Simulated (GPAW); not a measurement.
# A GW chain in GPAW: PtSeS (1T monolayer), part 2 of 2

How does a plane-wave GW calculation on PtSeS (1T monolayer) run from the first input to the gap?

GPAW 26.7.0; LDA and many-body steps on it, plane waves. Known limits of the many-body steps: not at the basis limit; no spin polarisation; d states lean on the start; no spin-orbit coupling.

So far. Step 4 (Bands along the symmetry lines): The gap is 1.513 eV, −0.010 eV from the run before at this level. Step 5 (Empty states on the mesh, 12×12×1 mesh, 255 bands): On this mesh the gap is 1.522 eV.

### 6. Screening and self-energy, 12×12×1 mesh, 114 bands, screening to 48 eV

Now the one-shot GW correction: screening in the RPA, then the self-energy of the levels asked for.

This step: G0W0 on LDA, plane waves, PAW.

File run.py:

```python
import json
import numpy as np
from gpaw.mpi import world
from gpaw.response.g0w0 import G0W0

gw = G0W0('full.gpw',
    filename='gw',
    kpts=[0, 4, 5, 6],
    bands=(12, 16),
    ecut=48,
    nbands=114,
    truncation='2D',
    integrate_gamma='sphere',
    q0_correction=True,
    frequencies={'type': 'nonlinear', 'domega0': 0.15, 'omega2': 15.0},
    eta=0.1,
    nblocksmax=True)
gw.calculate()
res = {mode: {k: v for k, v in r.items() if k != 'sigma_eskwn'}
       for mode, r in gw.all_results.items()}

if world.rank == 0:
    with open('result.json', 'w') as f:
        json.dump(res, f, default=lambda x: x.tolist())
```

Run with:

```sh
mpirun -n 8 gpaw python run.py
```

Numbers of over 12 decimals in the logs are rounded to 6 here.

The program printed:

```text
Using integrator: PointIntegrator
NonLinearFrequencyDescriptor(from 0.000 to 99.497 eV, 178 points)
Nonperiodic BCs:  [False False  True]
Using integrator: PointIntegrator
NonLinearFrequencyDescriptor(from 0.000 to 99.497 eV, 178 points)
Nonperiodic BCs:  [False False  True]
Applying analytical 2D correction to W:
    Evaluating Gamma point contribution to W on a 13x13x1 grid
  ___  _ _ _
 |   || | | |
 | | || | | |
 |__ ||_____|
 |___|

BZ k-points: Symmetries present (total): 6

  [... matrices ...]
144 k-points: 12 x 12 x 1 Monkhorst-Pack grid + [1/24,1/24,0.000000]
19 k-points in the irreducible part of the Brillouin zone
       k-points in crystal coordinates                weights
   0:    -0.00000000   -0.00000000    0.00000000          1/144
   1:     0.08333333   -0.00000000    0.00000000          6/144
   2:     0.16666667   -0.08333333    0.00000000          6/144
   3:     0.16666667   -0.00000000    0.00000000          6/144
   4:     0.25000000   -0.08333333    0.00000000         12/144
   5:     0.25000000   -0.00000000    0.00000000          6/144
   6:     0.33333333   -0.16666667    0.00000000          6/144
   7:     0.33333333   -0.08333333    0.00000000         12/144
   8:     0.33333333   -0.00000000    0.00000000          6/144
   9:     0.33333333    0.33333333    0.00000000          2/144
          ...
  18:     0.50000000    0.50000000    0.00000000          3/144

Distributing spins, k-points and bands (1 x 4 x 4) over 1 process
Number of blocks: 8

Quasi particle states:
k-points (IBZ indices): [0, 4, 5, 6]
Band range: (12, 16)
  [... matrices ...]
Computational parameters:
Plane wave cut-off: 48 eV
Number of bands: 114
Coulomb cutoff: 2D
Broadening: 0.1 eV

fxc modes: GW
Kernel: RPA
Using full-frequency real axis integration
Summing all q:

Calculating screened Coulomb potential
2D Coulomb truncation
NonLinearFrequencyDescriptor(from 0.000 to 99.497 eV, 178 points)
Removing empty qpoint cache files...

Calculating chi0 body with:
    Ground state adapter containing:
    Number of spins: 1
    Number of kpoints: 144
    Number of irreducible kpoints: 19
    Number of completely occupied states: 14
    Number of partially occupied states: 14
    Occupied states memory: 4.844970703125 M / cpu

    Linear response parametrization:
    q_c: [-2.0816681711721685e-17, -2.0816681711721685e-17, 0.0]
    Number of frequency points: 178
    Planewave cutoff: 48.0
    Number of bands: 114
    Number of planewaves: 111
    Broadening (eta): 0.1
    comm.size: 8
    kncomm.size: 1
    blockcomm.size: 8

    Memory estimate of potentially large arrays:
        chi0_wGG: 4.183079 M / cpu
Integrating chi0 body.

Symmetries of q_c:
    Direct symmetries (Uq -> q): 6
    Indirect symmetries (TUq -> q): 6
In total 12 allowed symmetries.

  [... matrices ...]
19 groups of equivalent kpoints. 86.805556% reduction.

Integral kind: spectral function
Integrating chi0 head and wings.

Symmetries of q_c:
    Direct symmetries (Uq -> q): 6
    Indirect symmetries (TUq -> q): 6
In total 12 allowed symmetries.

  [... matrices ...]
19 groups of equivalent kpoints. 86.805556% reduction.

Integral kind: spectral function wings

Calculating chi0 body with:
    Ground state adapter containing:
    Number of spins: 1
    Number of kpoints: 144
    Number of irreducible kpoints: 19
    Number of completely occupied states: 14
    Number of partially occupied states: 14
[... the further q-points ...]

Results:
f:      Occupation numbers
eps:     KS-eigenvalues [eV]
vxc:     KS vxc [eV]
exx:     Exact exchange [eV]
sigma:   Self-energies [eV]
dsigma:  Self-energy derivatives
Z:       Renormalization factors
qp:      QP-energies [eV]

k-point 0 (0): (-0.000, -0.000, 0.000)                GW
band       f     eps     vxc     exx   sigma  dsigma       Z      qp
                                                                   GW
  12   1.000  -1.369 -16.710 -18.153   1.607  -0.383   0.723  -1.250
  13   1.000  -1.369 -16.710 -18.153   1.607  -0.383   0.723  -1.250
  14   0.000   1.989 -21.179 -17.096  -2.022  -0.170   0.855   3.750
  15   0.000   1.989 -21.179 -17.097  -2.022  -0.170   0.855   3.750

k-point 1 (4): (0.250, -0.083, 0.000)                GW
band       f     eps     vxc     exx   sigma  dsigma       Z      qp
                                                                   GW
  12   1.000  -1.578 -19.305 -21.592   2.480  -0.379   0.725  -1.438
  13   1.000  -1.261 -17.954 -20.127   2.279  -0.390   0.719  -1.185
  14   0.000   0.442 -19.708 -16.175  -1.864  -0.338   0.747   1.689
  15   0.000   1.203 -19.732 -15.788  -2.187  -0.214   0.824   2.650

k-point 2 (5): (0.250, -0.000, 0.000)                GW
band       f     eps     vxc     exx   sigma  dsigma       Z      qp
                                                                   GW
  12   1.000  -1.647 -19.117 -21.342   2.422  -0.379   0.725  -1.504
  13   1.000  -1.437 -17.861 -20.117   2.342  -0.400   0.714  -1.375
  14   0.000   0.276 -19.644 -16.239  -1.775  -0.333   0.750   1.499
  15   0.000   1.507 -20.388 -16.253  -2.238  -0.174   0.851   3.122

k-point 3 (6): (0.333, -0.167, 0.000)                GW
band       f     eps     vxc     exx   sigma  dsigma       Z      qp
                                                                   GW
  12   1.000  -1.940 -20.950 -24.051   3.284  -0.402   0.713  -1.809
  13   1.000  -1.247 -18.112 -20.259   2.266  -0.384   0.722  -1.161
  14   0.000   0.605 -19.047 -15.375  -2.024  -0.349   0.741   1.827
  15   0.000   0.784 -20.120 -16.248  -2.120  -0.357   0.737   2.075
```

Elapsed: 8.9 min, on 8 MPI ranks of Arm Neoverse V1, shared host; peak memory 4.1 GiB; 54 min of CPU time.

This step gave:

```
G0W0 gap on the mesh                         : 2.660 eV
least direct G0W0 gap on the computed points : 2.874 eV
Z at the valence top                         : 0.7224
Z at the conduction bottom                   : 0.7505
starting gap on the mesh                     : 1.522 eV
k of the valence top                         : 0.3333, -0.1667, 0
k of the conduction bottom                   : 0.25, 0, 0
```

The gap on the mesh goes from 1.52 eV to 2.66 eV, a correction of +1.14 eV.

Limits: finite bands, cutoff and mesh; no spin polarisation; d states lean on the start; no spin-orbit coupling. v1 is the top filled band, c1 the lowest empty one. Levels before and after the correction, in eV, zero at the valence-band top of each column:

```
           conduction bottom  valence top
Kohn-Sham               1.52         0.00
     G0W0               2.66         0.00
```

```
                         level  energy (eV)
Kohn-Sham        (0.25 0 0) v2       -0.400
Kohn-Sham        (0.25 0 0) v1       -0.190
Kohn-Sham        (0.25 0 0) c1        1.522
Kohn-Sham        (0.25 0 0) c2        2.753
Kohn-Sham  (0.333 -0.167 0) v2       -0.693
Kohn-Sham  (0.333 -0.167 0) v1        0.000
Kohn-Sham  (0.333 -0.167 0) c1        1.852
Kohn-Sham  (0.333 -0.167 0) c2        2.031
     G0W0        (0.25 0 0) v2       -0.343
     G0W0        (0.25 0 0) v1       -0.214
     G0W0        (0.25 0 0) c1        2.660
     G0W0        (0.25 0 0) c2        4.283
     G0W0  (0.333 -0.167 0) v2       -0.648
     G0W0  (0.333 -0.167 0) v1        0.000
     G0W0  (0.333 -0.167 0) c1        2.988
     G0W0  (0.333 -0.167 0) c2        3.236
```

### 7. Where the time went

Times are wall times on 8 MPI ranks of Arm Neoverse V1, shared host, good to a factor of about two.

```
                          step     time  share  memory (GiB)
                    relaxation  2.1 min   12 %           1.7
                  ground state     57 s    6 %           1.3
bands along the symmetry lines     68 s    7 %           1.4
      empty states on the mesh  3.7 min   22 %           7.9
     screening and self-energy  8.9 min   53 %           4.1
```

### 8. What came out

| Quantity | Value |
| --- | --- |
| LDA gap | 1.51 eV, indirect |
| G0W0 gap on the mesh | 2.66 eV |
| GW settings | 12×12×1 mesh, 114 bands, screening to 48 eV, full frequency, Hilbert transform |
| known limits | not at the basis limit; no spin polarisation; d states lean on the start; no spin-orbit coupling |

G0W0 moves the gap on the mesh from 1.52 eV to 2.66 eV (+1.14 eV), with Z of 0.72 and 0.75 at the edges. The dearest step here is «screening and self-energy». Bands and cutoff are finite, so the gap is not at the basis limit. The miss can reach some tenths of an eV and take either sign; the mesh is an error of its own. These stock PAW sets were not made for GW; the filled d or f shell of Se lies in the frozen core, which bears on start and correction. The runs have no spin polarisation. For a closed low-spin shell that is the natural state; where a d or f shell is open it is a constraint, and the gap is then not the crystal's own. With d states at the gap, one-shot GW leans hard on its start. The many-body steps are scalar-relativistic: spin-orbit coupling is not in them.

[Paths, hosts, dates, memory and timing lines, banners, echoed tables and standing remarks are left out of the program output.]

[Logs are printed without paths, hosts, clocks, repeated set-up lines and the standing remarks that a program may print on its own settings, such as how far it seeks lower states.]

[Runs of the session that timed out or met a known fault of the program may be left out.]

[Hosts, paths, dates, database ids (printed as entryN), source tags and the programs' standing remarks are cut or masked in the printed files.]
